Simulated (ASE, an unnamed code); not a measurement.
**What do other settings change for hcp Sc, an end member of the Hf–Sc series (64 atoms)?**

The cell holds 64 atoms: 64 Sc. Its edges and angles: a = 13.236 Å, b = 13.236 Å, c = 10.546 Å, α = 90.0°, β = 90.0°, γ = 120.0°. It derives from Sc. Hcp Hf, 4 x 4 x 2 conventional cells, 64 of 64 Hf sites given to Sc at random (x = 1.000), lattice by Vegard's rule (a = 3.309 Å, c = 5.273 Å); not relaxed, displaced by a Gaussian of 0.02 Å.

Geometry: as built.

Reference run: Kohn-Sham DFT, PBE, PAW (set soft_2), plane waves (unnamed code), cutoff 420 eV, k-mesh 2×2×2, cold smearing of 0.15 eV.

```
r.m.s. force component                           : 0.08759 eV/Å
pressure                                         : -0.8485 GPa
spacing of highest filled and lowest empty level : 0.0385 eV
SCF cycles                                       : 7
time                                             : 3.6 s on 1 × NVIDIA GB200 with 32 threads of Arm Neoverse V2, shared host
```

In doubt: the hybrid run may have settled on a false gap or state (in some of the runs), so the values of those runs are not to be relied on; a hybrid run on one k-point (in some of the runs), which bears on gaps, levels and energies.

**Question.** The same geometry is run again with each of these changes. How far do the results move, and how long does each run take?
- JTH PAW set (1350 eV)
- accuracy high
- cutoff 500 eV
- functional LDA
- functional r2SCAN (500 eV)
- dispersion D4
- support functions medium
- functional HSE06 (Γ alone)

Differences are against the plane-wave reference (Kohn-Sham DFT, PBE, PAW (set soft_2), plane waves), whose r.m.s. force component is 0.0876 eV/Å. Energies are set beside the reference only for runs with its functional, potentials and electron count. The program adds a Pulay correction for the finite basis to its stress, so pressure follows the cutoff otherwise than in a code without one. Times are for 1 × NVIDIA GB200 with 32 threads of Arm Neoverse V2, shared host. The reference's time includes the DOS, ELF and grids, which some other runs skip.

```tsv
run	Δ force, r.m.s. (meV/Å)	share of r.m.s. force (%)	Δ energy (meV/atom)	Δ pressure (GPa)	cycles	time	host memory (GiB)	planned on the GPU (GiB)
reference	-	-	-	-	7	3.6 s	4.0	40
JTH PAW set (1350 eV)	0.158	0.180	-	-0.0169	9	8.8 s	16	145
accuracy high	0.008	0.0087	0	0	9	3.6 s	3.9	40
cutoff 500 eV	0.017	0.0194	-0.667	6.0e-4	7	5.1 s	4.7	47
functional LDA	11.1	12.7	-	-4.59	7	3.3 s	4	40
functional r2SCAN (500 eV)	8.50	9.70	-	0.549	11	6 s	4.8	43
dispersion D4	0.265	0.302	-	-1.63	7	3.4 s	4.0	40
support functions medium	0.22	0.251	-0.204	-0.0103	9	11 s	1.4	4.2
functional HSE06 (Γ alone)	24.9	28.5	-	2.04	110	38 s	6.7	5.2
```

Among the changes of functional, dispersion, potentials or spin set against this reference that can be judged, functional LDA moves the forces most, by 11 meV/Å r.m.s. (13 %). Left aside, for changing more than the model or being in doubt: functional HSE06 (Γ alone) (25 meV/Å). Among numerical settings the force difference runs from 0.008 meV/Å (accuracy high) to 0.22 meV/Å (support functions medium). At 64 atoms the run with support functions medium takes roughly 3.1 times the time of plane waves (whose run also made extra analyses, so the like-for-like ratio is larger), in 9 SCF cycles against 7. Differences between support functions and plane waves include what basis error the plane-wave run still has. Where model and k-mesh change together, the shift can't be put down to either.

[Logs are printed without paths, hosts, clocks, repeated set-up lines and the standing remarks that a program may print on its own settings, such as how far it seeks lower states.]

[Hosts, paths, dates, database ids (printed as entryN), source tags and the programs' standing remarks are cut or masked in the printed files.]
